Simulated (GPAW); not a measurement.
## Screening of a field by Cl-GeGe-Cl chair monolayer

Aim: the dipole that a field along the normal induces in Cl-GeGe-Cl chair monolayer.

Method: GPAW, PAW setups; layer in a repeated cell with vacuum, relaxation of atoms and in-plane cell, in the first sound run; inputs show where later runs differ, in GPAW 26.7.0.

**1. The structure**

The cell holds 4 atoms: 2 Cl and 2 Ge. Its edges and angles: a = 3.960 Å, b = 3.960 Å, c = 21.240 Å, α = 90.0°, β = 90.0°, γ = 120.0°. Vacuum lies along c.

**2. Relaxing the atoms**

Forces are removed first; all later runs use this geometry.

Contents of run.py:

```python
import json
import numpy as np
from ase import Atoms
from ase.filters import FrechetCellFilter
from ase.optimize import BFGS
from gpaw import GPAW, PW

slab = Atoms(
    ['Cl', 'Ge', 'Ge', 'Cl'],
    positions=[
        [1.98000, 1.14315, 8.00000],
        [1.98000, 1.14315, 10.22000],
        [-0.00000, 2.28631, 11.02000],
        [-0.00000, 2.28631, 13.24000]],
    cell=[[3.96, 0.0, 0.0], [-1.98, 3.42946, 0.0], [0.0, 0.0, 21.24]],
    pbc=[True, True, True])

slab.calc = GPAW(mode=PW(600), xc='PBE', kpts={'size': (9, 9, 1), 'gamma': True},
                 occupations={'name': 'fermi-dirac', 'width': 0.05}, nbands='200%',
                 convergence={'density': 1e-05}, maxiter=200,
                 symmetry={'tolerance': 1e-3}, txt='slab.txt')
result = {}
# The in-plane cell is free; stress needs a cell that repeats along all three vectors
path = []
opt = BFGS(FrechetCellFilter(slab, mask=[1, 1, 0, 0, 0, 1]), maxstep=0.2)
opt.attach(lambda: path.append((slab.get_potential_energy(), slab.positions.tolist(), slab.get_forces().tolist())))
result['relaxed'] = bool(opt.run(fmax=0.02, steps=45))
result['path'] = path
result['cell'] = slab.cell.tolist()
print('in-plane lattice', slab.cell.cellpar().round(4)[[0, 1, 5]])
energy = slab.get_potential_energy()
fermi = slab.calc.get_fermi_level()
v = slab.calc.get_electrostatic_potential().mean((0, 1)) - fermi
n = slab.calc.get_pseudo_density().mean((0, 1))
L = slab.cell[2, 2]
z = np.arange(len(v)) * L / len(v)
low, high = slab.positions[:, 2].min(), slab.positions[:, 2].max()
below, above = np.interp([low - 5.8, high + 5.8], z, v)
slopes = [np.interp(x, z, np.gradient(v, z)) for x in (low - 5.8, high + 5.8)]
eps = np.array([[slab.calc.get_eigenvalues(k, s) for k in range(len(slab.calc.get_ibz_k_points()))]
                for s in range(slab.calc.get_number_of_spins())]) - fermi
top, bottom = eps[eps < 0].max(), eps[eps > 0].min()
dipole = slab.get_dipole_moment()[2]
print(f'energy {energy:.4f} eV, Fermi level {fermi:.4f} eV, dipole {dipole:.5f} e A')
print(f'potential 5.8 A off the faces, from the Fermi level: lower {below:.4f} eV, upper {above:.4f} eV')
print(f'slope of the potential there: lower {slopes[0]:.5f}, upper {slopes[1]:.5f} eV/A')
print(f'nearest levels on the mesh: {top:.4f} and {bottom:.4f} eV')
print('magnetic moment', round(slab.get_magnetic_moment(), 3))
result.update(energy=energy, fermi=fermi, dipole=dipole, below=below, above=above, slopes=slopes, edges=[top, bottom],
              z=z.tolist(), v=v.tolist(), n=n.tolist(), positions=slab.positions.tolist(),
              forces=slab.get_forces(apply_constraint=False).tolist(), moments=slab.get_magnetic_moments().tolist())
json.dump(result, open('result.json', 'w'))
```

Started as:

```console
$ OMP_NUM_THREADS=1 OPENBLAS_NUM_THREADS=1 python run.py
```

What it wrote:

```text
Step          Energy          fmax
BFGS:    0      -14.656524        0.771518
BFGS:    1      -14.685401        0.704442
BFGS:    2      -14.745946        0.712693
BFGS:    3      -14.770680        0.758231
BFGS:    4      -14.864936        0.379018
BFGS:    5      -14.875051        0.124004
BFGS:    6      -14.876113        0.022530
BFGS:    7      -14.876110        0.014623
in-plane lattice [  4.2269   4.2269 120.    ]
energy -14.8747 eV, Fermi level -3.3918 eV, dipole 0.00134 e A
potential 5.8 A off the faces, from the Fermi level: lower 6.2336 eV, upper 6.2336 eV
slope of the potential there: lower -0.00015, upper 0.00015 eV/A
nearest levels on the mesh: -0.0246 and 1.1830 eV
magnetic moment 0.0
```

It took 3.9 min on 1 thread of Intel Xeon Platinum 8488C (Sapphire Rapids), shared host; peak memory 0.41 GiB.

Numbers from this step:

- dipole along the normal: 0.001339 e·Å
- levels nearest the Fermi level on the mesh: -0.02460, 1.183 eV from the Fermi level

Electrostatic potential energy of an electron (without an applied field's), less the Fermi level, planar mean against z:

```tsv
z (Å)	electrostatic potential energy of an electron (without an applied field's), less the Fermi level, planar mean (eV)
0	6.23
1	6.23
2	6.23
3	6.23
4	6.23
5	6.23
6	6.21
7	5.62
8	-6.22
9	3.14
10	-7.48
11	-11.6
12	2.53
13	-5.63
14	4.78
15	6.19
16	6.23
17	6.23
18	6.23
19	6.23
20	6.23
21	6.23
```

The pseudo valence density, planar mean oscillates, so the rows of the table below give means over windows of 0.5 Å about each position, cut where the curve ends. Its maxima inside the range that stand out by 2 % of the span (Å: e/Å³): 7.79: 0.302, 8.32: 0.306, 9.91: 0.194, 10.62: 0.305, 11.33: 0.194, 12.92: 0.306, 13.45: 0.302. Its minima: 8.14: 0.290, 9.20: 0.106, 10.27: 0.131, 10.97: 0.131, 12.04: 0.106, 13.10: 0.290.

Pseudo valence density, planar mean against z; means over each step:

z (Å), pseudo valence density, planar mean (e/Å³) and a bar:
```
      4.5      0.000 
      5.0      0.000 
      5.5      0.000 
      6.0      0.001 
      6.5      0.009 #
      7.0      0.050 #####
      7.5      0.200 ####################
      8.0      0.296 ##############################
      8.5      0.265 ###########################
      9.0      0.140 ##############
      9.5      0.132 #############
     10.0      0.166 #################
     10.5      0.232 ########################
     11.0      0.172 #################
     11.5      0.164 #################
     12.0      0.116 ############
     12.5      0.202 #####################
     13.0      0.296 ##############################
     13.5      0.269 ###########################
     14.0      0.108 ###########
     14.5      0.021 ##
     15.0      0.004 
     15.5      0.001 
     16.0      0.000 
     16.5      0.000
```

The relaxation lowered the energy of the cell by 0.218 eV (energies extrapolated to zero smearing; the optimiser's log prints free energies). The largest force left on a free atom is 0.015 eV/Å.

**3. Plane waves, PBE**

With the geometry fixed, the planar mean of the potential gives the vacuum level on each side.

This step: GPAW, PAW setups; slab in vacuum (GPAW 26.7.0).

The cell differs from the one that the last finished run ended in (c 21.240 → 21.061 Å).

run.py: that of step 2 with these lines changed.

```diff
@@ -3,4 +3,2 @@
 from ase import Atoms
-from ase.filters import FrechetCellFilter
-from ase.optimize import BFGS
 from gpaw import GPAW, PW
@@ -10,22 +8,15 @@
     positions=[
-        [1.98000, 1.14315, 8.00000],
-        [1.98000, 1.14315, 10.22000],
-        [-0.00000, 2.28631, 11.02000],
-        [-0.00000, 2.28631, 13.24000]],
-    cell=[[3.96, 0.0, 0.0], [-1.98, 3.42946, 0.0], [0.0, 0.0, 21.24]],
-    pbc=[True, True, True])
+        [2.11346, 1.22020, 8.00000],
+        [2.11346, 1.22020, 10.19066],
+        [-0.00000, 2.44041, 10.87006],
+        [-0.00000, 2.44041, 13.06072]],
+    cell=[[4.22691, -0.0, 0.0], [-2.11346, 3.66061, 0.0], [0.0, 0.0, 21.0607]],
+    pbc=[True, True, False])
 
-slab.calc = GPAW(mode=PW(600), xc='PBE', kpts={'size': (9, 9, 1), 'gamma': True},
+slab.calc = GPAW(mode=PW(400), xc='PBE', kpts={'size': (9, 9, 1), 'gamma': True},
                  occupations={'name': 'fermi-dirac', 'width': 0.05}, nbands='200%',
                  convergence={'density': 1e-05}, maxiter=200,
+                 poissonsolver={'dipolelayer': 'xy'},
                  symmetry={'tolerance': 1e-3}, txt='slab.txt')
 result = {}
-# The in-plane cell is free; stress needs a cell that repeats along all three vectors
-path = []
-opt = BFGS(FrechetCellFilter(slab, mask=[1, 1, 0, 0, 0, 1]), maxstep=0.2)
-opt.attach(lambda: path.append((slab.get_potential_energy(), slab.positions.tolist(), slab.get_forces().tolist())))
-result['relaxed'] = bool(opt.run(fmax=0.02, steps=45))
-result['path'] = path
-result['cell'] = slab.cell.tolist()
-print('in-plane lattice', slab.cell.cellpar().round(4)[[0, 1, 5]])
 energy = slab.get_potential_energy()
```

What it wrote:

```text
energy -14.8108 eV, Fermi level -3.3677 eV, dipole 0.00161 e A
potential 5.8 A off the faces, from the Fermi level: lower 6.2357 eV, upper 6.2324 eV
slope of the potential there: lower -0.00015, upper 0.00015 eV/A
nearest levels on the mesh: -0.0246 and 1.1833 eV
magnetic moment 0.0
```

Wall time 16 s (1 thread); peak memory 0.22 GiB.

Numbers from this step:

```yaml
dipole_along_the_normal: 0.001612 e·Å
levels_nearest_the_fermi_level_on_the_mesh: -0.02465, 1.183 eV from the Fermi level
upper_work_function: 6.232 eV
lower_work_function: 6.236 eV
```

The electrostatic potential energy of an electron (without an applied field's), less the Fermi level, planar mean by z:

```tsv
z (Å)	electrostatic potential energy of an electron (without an applied field's), less the Fermi level, planar mean (eV)
0.0	6.23
0.5	6.24
1.0	6.24
1.5	6.24
2.0	6.24
2.5	6.24
3.0	6.24
3.5	6.24
4.0	6.24
4.5	6.24
5.0	6.23
5.5	6.23
6.0	6.21
6.5	6.09
7.0	5.38
7.5	1.44
8.0	-6.72
8.5	0.659
9.0	3.04
9.5	-0.421
10.0	-9.25
10.5	-12.9
11.0	-10.3
11.5	-1.18
12.0	2.88
12.5	1.37
13.0	-6.71
13.5	0.417
14.0	5.17
14.5	6.05
15.0	6.20
15.5	6.23
16.0	6.23
16.5	6.23
17.0	6.23
17.5	6.23
18.0	6.23
18.5	6.23
19.0	6.23
19.5	6.23
20.0	6.23
20.5	6.23
```

The pseudo valence density, planar mean oscillates, so the rows of the table below give means over windows of 1 Å about each position, cut where the curve ends. Its maxima inside the range that stand out by 2 % of the span (Å: e/Å³): 7.7: 0.306, 8.2: 0.302, 9.9: 0.184, 10.5: 0.305, 11.2: 0.184, 12.9: 0.302, 13.3: 0.306. Its minima: 8.0: 0.290, 9.2: 0.105, 10.1: 0.126, 11.0: 0.126, 11.8: 0.105, 13.1: 0.290.

Table of pseudo valence density, planar mean by z; means over each step:

z (Å), pseudo valence density, planar mean (e/Å³) and a bar:
```
        4      0.000 
        5      0.000 
        6      0.003 
        7      0.085 #########
        8      0.285 ##############################
        9      0.148 ################
       10      0.181 ###################
       11      0.187 ####################
       12      0.142 ###############
       13      0.286 ##############################
       14      0.099 ##########
       15      0.004 
       16      0.000 
       17      0.000
```

The potential is flat to 1.5e-4 eV/Å where it is read, so the vacuum is wide enough.

**4. In a field**

A uniform field along the normal polarises the slab; the atoms stay fixed, so this is the electronic response alone.

run.py: that of step 3 with these lines changed.

```diff
@@ -4,2 +4,3 @@
 from gpaw import GPAW, PW
+from gpaw.external import ConstantElectricField
 
@@ -19,2 +20,3 @@
                  poissonsolver={'dipolelayer': 'xy'},
+                 external=ConstantElectricField(-0.2, [0, 0, 1]),
                  symmetry={'tolerance': 1e-3}, txt='slab.txt')
```

What it wrote:

```text
energy -14.8205 eV, Fermi level -3.3680 eV, dipole -0.09735 e A
potential 5.8 A off the faces, from the Fermi level: lower 5.6656 eV, upper 6.8041 eV
slope of the potential there: lower -0.00015, upper 0.00015 eV/A
nearest levels on the mesh: -0.0247 and 1.1828 eV
magnetic moment 0.0
```

The job ended after 44 s (1 thread; peak memory 0.33 GiB).

This step gave:

- dipole along the normal: -0.09735 e·Å
- levels nearest the Fermi level on the mesh: -0.02466, 1.183 eV from the Fermi level
- potential below the slab, the applied field's own ramp left out: 5.666 eV from the Fermi level
- potential above the slab, the applied field's own ramp left out: 6.804 eV from the Fermi level

Electrostatic potential energy of an electron (without an applied field's), less the Fermi level, planar mean against z:

```tsv
z (Å)	electrostatic potential energy of an electron (without an applied field's), less the Fermi level, planar mean (eV)
0.0	6.23
0.5	5.67
1.0	5.67
1.5	5.67
2.0	5.67
2.5	5.67
3.0	5.67
3.5	5.67
4.0	5.67
4.5	5.66
5.0	5.66
5.5	5.66
6.0	5.64
6.5	5.53
7.0	4.84
7.5	0.942
8.0	-7.14
8.5	0.319
9.0	2.79
9.5	-0.604
10.0	-9.36
10.5	-12.9
11.0	-10.2
11.5	-1.00
12.0	3.13
12.5	1.70
13.0	-6.30
13.5	0.904
14.0	5.71
14.5	6.62
15.0	6.77
15.5	6.80
16.0	6.80
16.5	6.80
17.0	6.80
17.5	6.80
18.0	6.80
18.5	6.80
19.0	6.80
19.5	6.80
20.0	6.80
20.5	6.80
```

Force by atom:

```tsv
atom	x (eV/Å)	y (eV/Å)	z (eV/Å)	size
Cl1	0.0000	0.0000	0.0930	0.0930
Ge2	0.0000	0.0001	-0.0654	0.0654
Ge3	0.0000	-0.0001	-0.0958	0.0958
Cl4	0.0000	0.0000	0.0687	0.0687
```

The dipole is now -0.0974 e Å, against 0.0016 in the run without a field.

**5. Field on**

run.py: that of step 4 with these lines changed.

```diff
@@ -20,3 +20,3 @@
                  poissonsolver={'dipolelayer': 'xy'},
-                 external=ConstantElectricField(-0.2, [0, 0, 1]),
+                 external=ConstantElectricField(-0.1, [0, 0, 1]),
                  symmetry={'tolerance': 1e-3}, txt='slab.txt')
```

What it wrote:

```text
energy -14.8132 eV, Fermi level -3.3678 eV, dipole -0.04867 e A
potential 5.8 A off the faces, from the Fermi level: lower 5.9496 eV, upper 6.5188 eV
slope of the potential there: lower -0.00015, upper 0.00015 eV/A
nearest levels on the mesh: -0.0247 and 1.1832 eV
magnetic moment 0.0
```

Run time: 44 s. Hardware: 1 thread; peak memory 0.33 GiB.

This step gave:

* dipole along the normal: -0.04867 e·Å
* levels nearest the Fermi level on the mesh: -0.02468, 1.183 eV from the Fermi level
* potential below the slab, the applied field's own ramp left out: 5.950 eV from the Fermi level
* potential above the slab, the applied field's own ramp left out: 6.519 eV from the Fermi level

The electrostatic potential energy of an electron (without an applied field's), less the Fermi level, planar mean by z:

z (Å), electrostatic potential energy of an electron (without an applied field's), less the Fermi level, planar mean (eV) and a bar from the least value:
```
      0.0        6.2 ##############################
      0.5        5.9 #############################
      1.0        5.9 #############################
      1.5        5.9 #############################
      2.0        5.9 #############################
      2.5        5.9 #############################
      3.0        5.9 #############################
      3.5        5.9 #############################
      4.0        5.9 #############################
      4.5        5.9 #############################
      5.0        5.9 #############################
      5.5        5.9 #############################
      6.0        5.9 #############################
      6.5        5.8 #############################
      7.0        5.1 ############################
      7.5        1.2 ######################
      8.0       -6.9 #########
      8.5        0.5 #####################
      9.0        2.9 ########################
      9.5       -0.5 ###################
     10.0       -9.3 ######
     10.5      -12.9 
     11.0      -10.2 ####
     11.5       -1.1 ##################
     12.0        3.0 #########################
     12.5        1.5 ######################
     13.0       -6.5 ##########
     13.5        0.7 #####################
     14.0        5.4 ############################
     14.5        6.3 ##############################
     15.0        6.5 ##############################
     15.5        6.5 ##############################
     16.0        6.5 ##############################
     16.5        6.5 ##############################
     17.0        6.5 ##############################
     17.5        6.5 ##############################
     18.0        6.5 ##############################
     18.5        6.5 ##############################
     19.0        6.5 ##############################
     19.5        6.5 ##############################
     20.0        6.5 ##############################
     20.5        6.5 ##############################
```

Force by atom:

```tsv
atom	x (eV/Å)	y (eV/Å)	z (eV/Å)	size
Cl1	0.0000	0.0000	0.0531	0.0531
Ge2	0.0000	0.0001	-0.0254	0.0254
Ge3	0.0000	-0.0001	-0.0552	0.0552
Cl4	0.0000	0.0000	0.0277	0.0277
```

The dipole is now -0.0487 e Å, against 0.0016 in the run without a field.

**6. Field on**

run.py: that of step 5 with these lines changed.

```diff
@@ -20,3 +20,3 @@
                  poissonsolver={'dipolelayer': 'xy'},
-                 external=ConstantElectricField(-0.1, [0, 0, 1]),
+                 external=ConstantElectricField(-0.05, [0, 0, 1]),
                  symmetry={'tolerance': 1e-3}, txt='slab.txt')
```

What it wrote:

```text
energy -14.8114 eV, Fermi level -3.3677 eV, dipole -0.02434 e A
potential 5.8 A off the faces, from the Fermi level: lower 6.0918 eV, upper 6.3764 eV
slope of the potential there: lower -0.00015, upper 0.00015 eV/A
nearest levels on the mesh: -0.0247 and 1.1833 eV
magnetic moment 0.0
```

The job ended after 45 s (1 thread; peak memory 0.33 GiB).

Table of electrostatic potential energy of an electron (without an applied field's), less the Fermi level, planar mean by z:

```tsv
z (Å)	electrostatic potential energy of an electron (without an applied field's), less the Fermi level, planar mean (eV)
0	6.23
1	6.09
2	6.09
3	6.09
4	6.09
5	6.09
6	6.07
7	5.24
8	-6.83
9	2.98
10	-9.28
11	-10.3
12	2.94
13	-6.61
14	5.30
15	6.34
16	6.37
17	6.38
18	6.38
19	6.38
20	6.38
```

**7. In a field**

run.py: that of step 6 with these lines changed.

```diff
@@ -20,3 +20,3 @@
                  poissonsolver={'dipolelayer': 'xy'},
-                 external=ConstantElectricField(-0.05, [0, 0, 1]),
+                 external=ConstantElectricField(0.05, [0, 0, 1]),
                  symmetry={'tolerance': 1e-3}, txt='slab.txt')
```

What it wrote:

```text
energy -14.8114 eV, Fermi level -3.3677 eV, dipole 0.02434 e A
potential 5.8 A off the faces, from the Fermi level: lower 6.3764 eV, upper 6.0918 eV
slope of the potential there: lower -0.00015, upper 0.00015 eV/A
nearest levels on the mesh: -0.0247 and 1.1833 eV
magnetic moment 0.0
```

The job ended after 45 s (1 thread; peak memory 0.33 GiB).

The electrostatic potential energy of an electron (without an applied field's), less the Fermi level, planar mean by z:

```tsv
z (Å)	electrostatic potential energy of an electron (without an applied field's), less the Fermi level, planar mean (eV)
0.0	6.23
0.5	6.38
1.0	6.38
1.5	6.38
2.0	6.38
2.5	6.38
3.0	6.38
3.5	6.38
4.0	6.38
4.5	6.38
5.0	6.37
5.5	6.37
6.0	6.35
6.5	6.23
7.0	5.51
7.5	1.56
8.0	-6.62
8.5	0.742
9.0	3.11
9.5	-0.376
10.0	-9.23
10.5	-12.9
11.0	-10.3
11.5	-1.22
12.0	2.82
12.5	1.29
13.0	-6.81
13.5	0.297
14.0	5.03
14.5	5.92
15.0	6.06
15.5	6.09
16.0	6.09
16.5	6.09
17.0	6.09
17.5	6.09
18.0	6.09
18.5	6.09
19.0	6.09
19.5	6.09
20.0	6.09
20.5	6.09
```

**8. In a field**

run.py: that of step 7 with these lines changed.

```diff
@@ -20,3 +20,3 @@
                  poissonsolver={'dipolelayer': 'xy'},
-                 external=ConstantElectricField(0.05, [0, 0, 1]),
+                 external=ConstantElectricField(0.1, [0, 0, 1]),
                  symmetry={'tolerance': 1e-3}, txt='slab.txt')
```

What it wrote:

```text
energy -14.8132 eV, Fermi level -3.3678 eV, dipole 0.04867 e A
potential 5.8 A off the faces, from the Fermi level: lower 6.5188 eV, upper 5.9496 eV
slope of the potential there: lower -0.00015, upper 0.00015 eV/A
nearest levels on the mesh: -0.0247 and 1.1832 eV
magnetic moment 0.0
```

The job ended after 45 s (1 thread; peak memory 0.33 GiB).

Electrostatic potential energy of an electron (without an applied field's), less the Fermi level, planar mean against z:

```tsv
z (Å)	electrostatic potential energy of an electron (without an applied field's), less the Fermi level, planar mean (eV)
0.0	6.23
0.5	6.52
1.0	6.52
1.5	6.52
2.0	6.52
2.5	6.52
3.0	6.52
3.5	6.52
4.0	6.52
4.5	6.52
5.0	6.52
5.5	6.51
6.0	6.49
6.5	6.37
7.0	5.65
7.5	1.68
8.0	-6.52
8.5	0.827
9.0	3.17
9.5	-0.331
10.0	-9.20
10.5	-12.9
11.0	-10.3
11.5	-1.26
12.0	2.76
12.5	1.21
13.0	-6.91
13.5	0.176
14.0	4.90
14.5	5.78
15.0	5.92
15.5	5.94
16.0	5.95
16.5	5.95
17.0	5.95
17.5	5.95
18.0	5.95
18.5	5.95
19.0	5.95
19.5	5.95
20.0	5.95
20.5	5.95
```

The dipole is now 0.0487 e Å, against 0.0016 in the run without a field.

[end of part 1 of 2]

[Logs are printed without paths, hosts, clocks, repeated set-up lines and the standing remarks that a program may print on its own settings, such as how far it seeks lower states.]

[Hosts, paths, dates, database ids (printed as entryN), source tags and the programs' standing remarks are cut or masked in the printed files.]
